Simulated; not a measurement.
# Tc of Au-Zn-Zn-Au stack of (100) layers from its phonons, part 2 of 2

Wanted: λ, ω_log and Tc of Au-Zn-Zn-Au stack of (100) layers. The cell shown first is a relaxed one, from steps not shown here.

DFT PBEsol, scalar-relativistic, plane waves, PAW; PAW set soft_1.

So far, coupling constant λ: step 2 (resistivity: q 3×3×1, k 9×9×1, scattering 12×12×1) 0.322. Also log mean phonon energy ħω_log (meV): step 2 8.98.

## 3. Resistivity: scattering mesh 20×20×1

The next rung changes the scattering mesh, which samples the Fermi surface.

input.yaml

```yaml
crystal:
  lattice:
    - [2.7514275254, 0.0, 0.0]
    - [0.0, 2.7514275254, 0.0]
    - [0.0, 0.0, 35.5773943932]
  atoms:
    - { symbol: Au, position: [0.0, 0.0, 0.1578480142] }
    - { symbol: Zn, position: [0.5, 0.5, 0.2111757573] }
    - { symbol: Zn, position: [0.0, 0.0, 0.2635273594] }
    - { symbol: Au, position: [0.5, 0.5, 0.3168551025] }
  periodic: [true, true, false]
kpoints:
  mp_grid: { grid: [9, 9, 1] }
hamiltonian:
  xc: pbesol
  pseudopotentials: { kind: paw, paw: { folder: soft_1 }, xc_functional: pbe }
scf:
  occupations: { method: methfessel_paxton, width: 0.2 }
output:
  eigenvalues: true
phonons:
  method: dfpt
  qmesh: [3, 3, 1]
  temperatures: { t_max: 1000, t_step: 50 }
  qpath:
    path: [[0.0, 0.0, 0.0], [0.0, 0.5, 0.0], [0.5, 0.5, 0.0], [0.0, 0.0, 0.0]]
    npoints: 10
  electrical_resistivity:
    mesh: [20, 20, 1]
    temperatures: [20.0, 50.0, 77.0, 100.0, 150.0, 200.0, 300.0, 400.0, 600.0, 800.0]
  superconductivity: { mesh: [20, 20, 1] }
```

Run with:

```console
> dft run input.yaml --threads 4 --pin off --max-ram 12288MiB --backend cpu --events-out ev --progress --plain --runs-dir out
```

Numbers of over 12 decimals in the logs are rounded to 6 here.

What it wrote:

```text
[...]
Crystal: 4 atoms, lattice volume = 269.333 Å³
Basis set: ecut = 420 eV, 5363 PW (Γ), exchange–correlation on 40×40×480 points (8 copies of the dense FFT grid, shifted against one another)
Bands: 38, of which v1, the nominal top of the filled ones, is band 31 counted from 1 (30 counted from 0)
Symmetry: 16 space group operations
k-points: 15 of 81 (irreducible under 8 space group operations)
[...]
SCF iter   1: F=—  HF=-32580.065656 eV  |F-HF|=—  |Δ(HF+E_count)|=         —  Δρ=3.53e-2  dr2=3.39e0  ethr=3.10e-3  ⟨swp⟩=15.9  Hψ=4690  notcnv=0
[...]
SCF iter  13: F=-32579.069263 eV  HF=-32579.069263 eV  |F-HF|=2.26e-10  |Δ(HF+E_count)|=  3.86e-10  S|Δr|=    0.00e0  Δρ=5.24e-8  dr2=8.09e-12  ethr=1.00e-12  ⟨swp⟩=24.1  Hψ=5914  notcnv=0
SCF 1 converged in 13 iterations: F = -32579.069263 eV  dr2 = 8.09e-12
[...]
NSCF: frozen V_eff on 15 k-points
[...]
k-points: 15 of 81
SCF iter   1: F=—  HF=-32580.065656 eV  |F-HF|=—  |Δ(HF+E_count)|=         —  Δρ=3.53e-2  dr2=3.39e0  ethr=3.10e-3  ⟨swp⟩=15.9  Hψ=4690  notcnv=0
[...]
SCF iter  13: F=-32579.069263 eV  HF=-32579.069263 eV  |F-HF|=2.29e-10  |Δ(HF+E_count)|=  3.82e-10  S|Δr|=    0.00e0  Δρ=5.23e-8  dr2=8.11e-12  ethr=1.00e-12  ⟨swp⟩=4.0  Hψ=2469  notcnv=0
SCF 2 converged in 13 iterations: F = -32579.069263 eV  dr2 = 8.11e-12
[...]
SCF converged after 13 iterations
[...]
Free energy (F): -32579.069263 eV
[...]
Internal energy: -32579.064820 eV  (E = F + TS)
E sigma→0 (E₀):  -32579.068152 eV
Entropy (-TS):   -0.004443 eV (-1.111 meV/atom)
Fermi energy:    -4.953372 eV
[...]
--- Band table (eV; the first three rows and the last of 15) ---
  k-point 0: bands = [... 27 lower, -8.1005, -8.1005, -7.2989, -7.2985, -6.4358, -4.5588, -0.3069 (-0.3167°), -0.0765 (-0.1152°), ... 3 higher]
  k-point 1: bands = [... 27 lower, -8.1047, -8.0763, -7.4850, -7.4827, -5.9329, -3.9902, -0.0941 (-0.1022°), 0.1742 (0.1345°), ... 3 higher]
  k-point 2: bands = [... 27 lower, -8.0315, -8.0164, -7.9182, -7.9142, -4.9643, -2.7174, -1.4405, 0.6087 (0.6020°), ... 3 higher]
  k-point 14: bands = [... 27 lower, -6.5149, -5.7018, -4.3858, -3.2778, -2.2230, -1.6704, -1.4864, -0.4860, ... 3 higher]
  ° read free of the cell's end (the report's vacuum.weakly_bound_levels)
[...]
ASR residual: 2.391e-5 → 0.000e0 eV/Å²; symmetrization residual: 2.773e-7 eV/Å²
[...]
ASR residual per site (eV/Å²): 1.16e-5 2.39e-5 2.39e-5 1.15e-5
[...]
--- Phonons (arbitrary-q DFPT): 3 irreducible q on the 3×3×1 mesh ---
[...]
interpolated dispersion: 31 rows × 12 modes
[...]
--- Electrical resistivity: potentials and phonons of a 3×3×1 supercell ---
[...]
at the Fermi level of each mesh (of a tensor half of its trace):
[...]
20×20×1                     0.5612              4.8163    0.3170    0.2607           9.116
        10×10×1                     0.5858              4.9593    0.3280    0.2662           9.086
          5×5×1                     0.6879              5.3933    0.4033    0.3049           9.055
  resistivity on the deck's mesh, µΩ·cm:
[...]
20.00     1.2851e-1              no     1.2851e-1     1.2851e-1      0.0000e0       1.8835e-1         1.7537e-1
     50.00      1.1695e0             yes      1.1695e0      1.1695e0      0.0000e0        1.3506e0          1.4352e0
     77.00      2.4616e0              no      2.4616e0      2.4616e0      0.0000e0        2.6910e0          3.0256e0
    100.00      3.5796e0              no      3.5796e0      3.5796e0      0.0000e0        3.8450e0          4.4287e0
    150.00      5.9292e0              no      5.9292e0      5.9292e0      0.0000e0        6.2890e0          7.3909e0
    200.00      8.1954e0              no      8.1954e0      8.1954e0      0.0000e0        8.6639e0          1.0244e1
    300.00      1.2616e1              no      1.2616e1      1.2616e1      0.0000e0        1.3315e1          1.5799e1
    400.00      1.6979e1              no      1.6979e1      1.6979e1      0.0000e0        1.7914e1          2.1270e1
    600.00      2.5670e1              no      2.5670e1      2.5670e1      0.0000e0        2.7086e1          3.2148e1
    800.00      3.4393e1              no      3.4393e1      3.4393e1      0.0000e0        3.6308e1          4.3040e1
  sheet resistance at 20 K: 0.3612 Ω
[...]
sheet resistance at 50 K: 3.287 Ω
[...]
sheet resistance at 77 K: 6.919 Ω
[...]
sheet resistance at 100 K: 10.06 Ω
[...]
sheet resistance at 150 K: 16.67 Ω
[...]
sheet resistance at 200 K: 23.04 Ω
[...]
sheet resistance at 300 K: 35.46 Ω
[...]
sheet resistance at 400 K: 47.72 Ω
[...]
sheet resistance at 600 K: 72.15 Ω
[...]
sheet resistance at 800 K: 96.67 Ω
[...]
vibrations of 9 cells: unjudged by the run; compare a larger repeat
[...]
--- Superconductivity: potentials and phonons of a 3×3×1 supercell ---
           mesh         λ    ħω_log (meV)  μ* declared at (meV)
        20×20×1    0.3170           9.116               12.819
        10×10×1    0.3280           9.086               12.745
          5×5×1    0.4033           9.055               12.516
  λ by the species' shares of the modes' patterns: Au 0.1871, Zn 0.1300
[...]
0.08      0.181         0.183         0.152         0.152         0.195         0.195          0.195
      0.10      0.085         0.086    none_found    none_found    none_found    none_found     none_found
      0.12      0.033         0.033    none_found    none_found    none_found    none_found     none_found
      0.13      0.018         0.018    none_found    none_found    none_found    none_found     none_found
      0.14      0.009         0.009    none_found    none_found    none_found    none_found     none_found
      0.16      0.002         0.002    none_found    none_found    none_found    none_found     none_found
      0.20      0.000         0.000    none_found    none_found    none_found    none_found     none_found
  none_found: no transition down to 0.1 K
[...]
vibrations of 9 cells: unjudged by the run; compare a larger repeat
[...]
```

Wall time 11 min (4 threads of Arm Neoverse V1, shared host); peak memory 3.8 GiB; 39 min of CPU time.

This step gave:

```yaml
sheet_resistance_300k: 35.46 Ω/square, mean in the plane
resistivity_at_300_k: 12.62 μΩ cm, mean of the axes, of the whole cell with its vacuum
coupling_constant_lambda: 0.317
log_mean_phonon_energy_omega_log: 9.116 meV
transport_coupling_constant_lambda_tr: 0.2607, 0.2607, 0 (xx, yy, zz)
drude_plasma_energy: 4.816, 4.816, 0 eV (xx, yy, zz), of the whole cell with its vacuum
second_moment_phonon_energy_omega: 12.82 meV
```

An empty cell: under 1 mK by a formula, or no transition down to the floor of the Eliashberg search. Transition temperatures:

```tsv
μ*	McMillan Tc (K)	Allen–Dynes Tc (K)	isotropic Fermi-surface Tc (K)	isotropic full bandwidth Tc (K)	anisotropic Fermi-surface Tc (K)	anisotropic full bandwidth Tc (K)	anisotropic narrow window Tc (K)
0.08	0.181	0.183	0.152	0.152	0.195	0.195	0.195
0.1	0.0854	0.0864	-	-	-	-	-
0.12	0.0328	0.0331	-	-	-	-	-
0.13	0.0183	0.0185	-	-	-	-	-
0.14	0.00926	0.00936	-	-	-	-	-
0.16	0.00162	0.00163	-	-	-	-	-
0.2	-	-	-	-	-	-	-
```

Between step 2 and this run (scattering mesh 20×20×1) the value for the coupling constant λ moves from 0.322 to 0.317.

## 4. Coupling and resistivity: q 3×3×1, k 9×9×1, scattering 16×16×1

The next rung changes the scattering mesh, which samples the Fermi surface.

input.yaml: that of step 3 with these lines changed.

```diff
@@ -28,4 +28,4 @@
   electrical_resistivity:
-    mesh: [20, 20, 1]
+    mesh: [16, 16, 1]
     temperatures: [20.0, 50.0, 77.0, 100.0, 150.0, 200.0, 300.0, 400.0, 600.0, 800.0]
-  superconductivity: { mesh: [20, 20, 1] }
+  superconductivity: { mesh: [16, 16, 1] }
```

What it wrote:

```text
[...]
Crystal: 4 atoms, lattice volume = 269.333 Å³
Basis set: ecut = 420 eV, 5363 PW (Γ), exchange–correlation on 40×40×480 points (8 copies of the dense FFT grid, shifted against one another)
Bands: 38, of which v1, the nominal top of the filled ones, is band 31 counted from 1 (30 counted from 0)
Symmetry: 16 space group operations
k-points: 15 of 81 (irreducible under 8 space group operations)
[...]
SCF iter   1: F=—  HF=-32580.065656 eV  |F-HF|=—  |Δ(HF+E_count)|=         —  Δρ=3.53e-2  dr2=3.39e0  ethr=3.10e-3  ⟨swp⟩=15.9  Hψ=4690  notcnv=0
[...]
SCF iter  13: F=-32579.069263 eV  HF=-32579.069263 eV  |F-HF|=2.26e-10  |Δ(HF+E_count)|=  3.86e-10  S|Δr|=    0.00e0  Δρ=5.24e-8  dr2=8.09e-12  ethr=1.00e-12  ⟨swp⟩=24.1  Hψ=5914  notcnv=0
SCF 1 converged in 13 iterations: F = -32579.069263 eV  dr2 = 8.09e-12
[...]
k-points: 15 of 81
SCF iter   1: F=—  HF=-32580.065656 eV  |F-HF|=—  |Δ(HF+E_count)|=         —  Δρ=3.53e-2  dr2=3.39e0  ethr=3.10e-3  ⟨swp⟩=15.9  Hψ=4690  notcnv=0
[...]
SCF iter  13: F=-32579.069263 eV  HF=-32579.069263 eV  |F-HF|=2.29e-10  |Δ(HF+E_count)|=  3.82e-10  S|Δr|=    0.00e0  Δρ=5.23e-8  dr2=8.11e-12  ethr=1.00e-12  ⟨swp⟩=4.0  Hψ=2469  notcnv=0
SCF 2 converged in 13 iterations: F = -32579.069263 eV  dr2 = 8.11e-12
[...]
SCF converged after 13 iterations
[...]
Free energy (F): -32579.069263 eV
[...]
Internal energy: -32579.064820 eV  (E = F + TS)
E sigma→0 (E₀):  -32579.068152 eV
Entropy (-TS):   -0.004443 eV (-1.111 meV/atom)
Fermi energy:    -4.953372 eV
[...]
--- Band table (eV; the first three rows and the last of 15) ---
  k-point 0: bands = [... 27 lower, -8.1005, -8.1005, -7.2989, -7.2985, -6.4358, -4.5588, -0.3069 (-0.3167°), -0.0765 (-0.1152°), ... 3 higher]
  k-point 1: bands = [... 27 lower, -8.1047, -8.0763, -7.4850, -7.4827, -5.9329, -3.9902, -0.0941 (-0.1022°), 0.1742 (0.1345°), ... 3 higher]
  k-point 2: bands = [... 27 lower, -8.0315, -8.0164, -7.9182, -7.9142, -4.9643, -2.7174, -1.4405, 0.6087 (0.6020°), ... 3 higher]
  k-point 14: bands = [... 27 lower, -6.5149, -5.7018, -4.3858, -3.2778, -2.2230, -1.6704, -1.4864, -0.4860, ... 3 higher]
  ° read free of the cell's end (the report's vacuum.weakly_bound_levels)
[...]
ASR residual: 2.391e-5 → 0.000e0 eV/Å²; symmetrization residual: 2.773e-7 eV/Å²
[...]
ASR residual per site (eV/Å²): 1.16e-5 2.39e-5 2.39e-5 1.15e-5
[...]
--- Phonons (arbitrary-q DFPT): 3 irreducible q on the 3×3×1 mesh ---
[...]
interpolated dispersion: 31 rows × 12 modes
[...]
--- Electrical resistivity: potentials and phonons of a 3×3×1 supercell ---
[...]
at the Fermi level of each mesh (of a tensor half of its trace):
[...]
16×16×1                     0.5642              4.5209    0.3183    0.2610           9.139
          8×8×1                     0.5624              4.8785    0.3202    0.2654           9.270
          4×4×1                     0.5729              4.5561    0.3652    0.3479           7.498
  resistivity on the deck's mesh, µΩ·cm:
[...]
20.00     1.4326e-1              no     1.4326e-1     1.4326e-1      0.0000e0       2.0871e-1         1.9989e-1
     50.00      1.3233e0              no      1.3233e0      1.3233e0      0.0000e0        1.5234e0          1.6475e0
     77.00      2.7950e0              no      2.7950e0      2.7950e0      0.0000e0        3.0451e0          3.4682e0
    100.00      4.0709e0              no      4.0709e0      4.0709e0      0.0000e0        4.3565e0          5.0727e0
    150.00      6.7524e0              no      6.7524e0      6.7524e0      0.0000e0        7.1339e0          8.4590e0
    200.00      9.3388e0              no      9.3388e0      9.3388e0      0.0000e0        9.8343e0          1.1723e1
    300.00      1.4393e1              no      1.4393e1      1.4393e1      0.0000e0        1.5136e1          1.8090e1
    400.00      1.9395e1              no      1.9395e1      1.9395e1      0.0000e0        2.0392e1          2.4383e1
    600.00      2.9375e1              no      2.9375e1      2.9375e1      0.0000e0        3.0891e1          3.6936e1
    800.00      3.9394e1              no      3.9394e1      3.9394e1      0.0000e0        4.1437e1          4.9524e1
  sheet resistance at 20 K: 0.4027 Ω
[...]
sheet resistance at 50 K: 3.719 Ω
[...]
sheet resistance at 77 K: 7.856 Ω
[...]
sheet resistance at 100 K: 11.44 Ω
[...]
sheet resistance at 150 K: 18.98 Ω
[...]
sheet resistance at 200 K: 26.25 Ω
[...]
sheet resistance at 300 K: 40.46 Ω
[...]
sheet resistance at 400 K: 54.51 Ω
[...]
sheet resistance at 600 K: 82.57 Ω
[...]
sheet resistance at 800 K: 110.7 Ω
[...]
not converged in the mesh (λ_tr; the resistivity at 20 K by 11.82 %; the resistivity at 50 K by 11.49 %; the resistivity at 77 K by 11.51 %; the resistivity at 100 K by 11.64 %; the resistivity at 150 K by 11.80 %; the resistivity at 200 K by 11.88 %; the resistivity at 300 K by 12.02 %; the resistivity at 400 K by 12.19 %; the resistivity at 600 K by 12.50 %; the resistivity at 800 K by 12.74 %): between neighbour [...]
  vibrations of 9 cells: unjudged by the run; compare a larger repeat
[...]
--- Superconductivity: potentials and phonons of a 3×3×1 supercell ---
           mesh         λ    ħω_log (meV)  μ* declared at (meV)
        16×16×1    0.3183           9.139               12.813
          8×8×1    0.3202           9.270               12.852
          4×4×1    0.3652           7.498               11.135
  λ by the species' shares of the modes' patterns: Au 0.1879, Zn 0.1304
[...]
0.08      0.187         0.189         0.157         0.157         0.197         0.197          0.197
      0.10      0.089         0.090    none_found    none_found    none_found    none_found     none_found
      0.12      0.034         0.035    none_found    none_found    none_found    none_found     none_found
      0.13      0.019         0.020    none_found    none_found    none_found    none_found     none_found
      0.14      0.010         0.010    none_found    none_found    none_found    none_found     none_found
      0.16      0.002         0.002    none_found    none_found    none_found    none_found     none_found
      0.20      0.000         0.000    none_found    none_found    none_found    none_found     none_found
  none_found: no transition down to 0.1 K
[...]
converged in the mesh: between neighbouring meshes, the two finest first, λ moves by 0.58 % and 14.06 % and the anisotropic transition temperature over the full bandwidth at μ* = 0.13 by nothing (neither mesh has one) and (not known); converged means that the two finest part by at most 2.00 % and 5.00 %
  vibrations of 9 cells: unjudged by the run; compare a larger repeat
[...]
```

Run time: 11 min. Hardware: 4 threads; peak memory 3.8 GiB; 40 min of CPU time.

This step gave:

```yaml
sheet_resistance_300k: 40.46 Ω/square, mean in the plane
resistivity_at_300_k: 14.39 μΩ cm, mean of the axes, of the whole cell with its vacuum
coupling_constant_lambda: 0.3183
density_of_states_at_the_fermi_level: 0.5642 states/eV a spin and cell
log_mean_phonon_energy_omega_log: 9.139 meV
transport_coupling_constant_lambda_tr: 0.261, 0.261, 0 (xx, yy, zz)
drude_plasma_energy: 4.521, 4.521, 0 eV (xx, yy, zz), of the whole cell with its vacuum
second_moment_phonon_energy_omega: 12.81 meV
```

An empty cell: under 1 mK by a formula, or no transition down to the floor of the Eliashberg search. Transition temperatures:

```tsv
μ*	McMillan Tc (K)	Allen–Dynes Tc (K)	isotropic Fermi-surface Tc (K)	isotropic full bandwidth Tc (K)	anisotropic Fermi-surface Tc (K)	anisotropic full bandwidth Tc (K)	anisotropic narrow window Tc (K)
0.08	0.187	0.189	0.157	0.157	0.197	0.197	0.197
0.1	0.0887	0.0898	-	-	-	-	-
0.12	0.0344	0.0348	-	-	-	-	-
0.13	0.0193	0.0195	-	-	-	-	-
0.14	0.00989	0.00999	-	-	-	-	-
0.16	0.00177	0.00179	-	-	-	-	-
0.2	-	-	-	-	-	-	-
```

The Eliashberg function α²F has structure finer than the step of the table below, so its rows give means over 1 meV, whole bins alone (the curve runs from 0.093 to 23.8 meV). Peaks (meV: height): α²F 6.6: 0.159, 14.3: 0.184, 19.9: 0.124, 21.9: 0.229, 22.5: 0.270; α²F tr 6.8: 0.120, 11.5: 0.143, 13.3: 0.166, 14.3: 0.179, 19.9: 0.0966, 21.9: 0.179.

Eliashberg function α²F against phonon energy; means over each step:

```tsv
phonon energy (meV)	α²F	α²F tr
1	0.00157	4.4e-4
2	0.00643	0.00318
3	0.0154	0.00875
4	0.0344	0.0247
5	0.0882	0.0556
6	0.110	0.0755
7	0.123	0.0987
8	0.0586	0.0533
9	0.0164	0.0177
10	0.0196	0.0226
11	0.0462	0.0601
12	0.0816	0.111
13	0.115	0.132
14	0.147	0.158
15	0.102	0.0922
16	0.0566	0.0573
17	0.0469	0.0459
18	0.0378	0.0309
19	0.0820	0.0521
20	0.0969	0.0759
21	0.0961	0.0699
22	0.194	0.137
23	0.167	0.0973
```

The Eliashberg function α²F has structure finer than the step of the table below, so its rows give means over 1 meV, whole bins alone (the curve runs from 0.093 to 23.8 meV). Peaks (meV: height): α²F 6.6: 0.159, 14.3: 0.184, 19.9: 0.124, 21.9: 0.229, 22.5: 0.270; Au 6.6: 0.144, 14.3: 0.0799, 19.9: 0.061, 22.5: 0.0341; Zn 14.3: 0.104, 21.9: 0.200, 22.5: 0.235.

Table of Eliashberg function α²F by phonon energy; means over each step:

```tsv
phonon energy (meV)	α²F	Au	Zn
1	0.00157	0.00120	3.9e-4
2	0.00643	0.00490	0.00150
3	0.0154	0.0120	0.00338
4	0.0344	0.0289	0.00554
5	0.0882	0.0767	0.0114
6	0.110	0.0975	0.0121
7	0.123	0.112	0.0105
8	0.0586	0.0552	0.00335
9	0.0164	0.0136	0.00284
10	0.0196	0.0141	0.00550
11	0.0462	0.0182	0.0280
12	0.0816	0.0210	0.0606
13	0.115	0.0367	0.0785
14	0.147	0.0581	0.0889
15	0.102	0.0377	0.0646
16	0.0566	0.0183	0.0383
17	0.0469	0.0166	0.0303
18	0.0378	0.0105	0.0274
19	0.0820	0.0262	0.0557
20	0.0969	0.0400	0.0569
21	0.0961	0.0157	0.0804
22	0.194	0.0251	0.169
23	0.167	0.0214	0.146
```

## 5. What came out

| Property | Result |
| --- | --- |
| meshes | q 3×3×1, k 9×9×1, scattering 16×16×1 |
| coupling constant λ | 0.318 |
| log mean phonon energy ħω_log | 9.14 meV |
| Allen–Dynes Tc at μ* = 0.1 | 0.0898 K |
| Allen–Dynes Tc at μ* = 0.13 | 0.0195 K |

**Reading.** In the last run (PBEsol, q 3×3×1, k 9×9×1, scattering 16×16×1), with λ = 0.32 and ħω_log = 9.14 meV, Tc at μ* = 0.13 is 0.019 K by McMillan's formula and 0.019 K by Allen and Dynes's. Raising μ* from 0.10 to 0.16 lowers the Allen–Dynes value from 0.090 to 0.0018 K. The run's transport test calls it not converged in the mesh; ρ(300 K) moves by 12 % in the component that moves most. In 3 of the runs shown, the last among them, the self-energy step met imaginary modes and the program fell back to plain Fourier phonons, a sign of a lattice near an instability that the q mesh may not hold. Over the runs, λ takes the values 0.322, 0.317 and 0.318, in the order shown. No spin–orbit coupling, which matters for Au. The structure is a hand-built model. μ* is a typed number, phonons are harmonic, and spin fluctuations are left out; at μ* = 0.13 McMillan's formula turns 1 % in λ into about 13 % in Tc.

[Logs are printed without paths, hosts, clocks, repeated set-up lines and the standing remarks that a program may print on its own settings, such as how far it seeks lower states.]

[Hosts, paths, dates, database ids (printed as entryN), source tags and the programs' standing remarks are cut or masked in the printed files.]
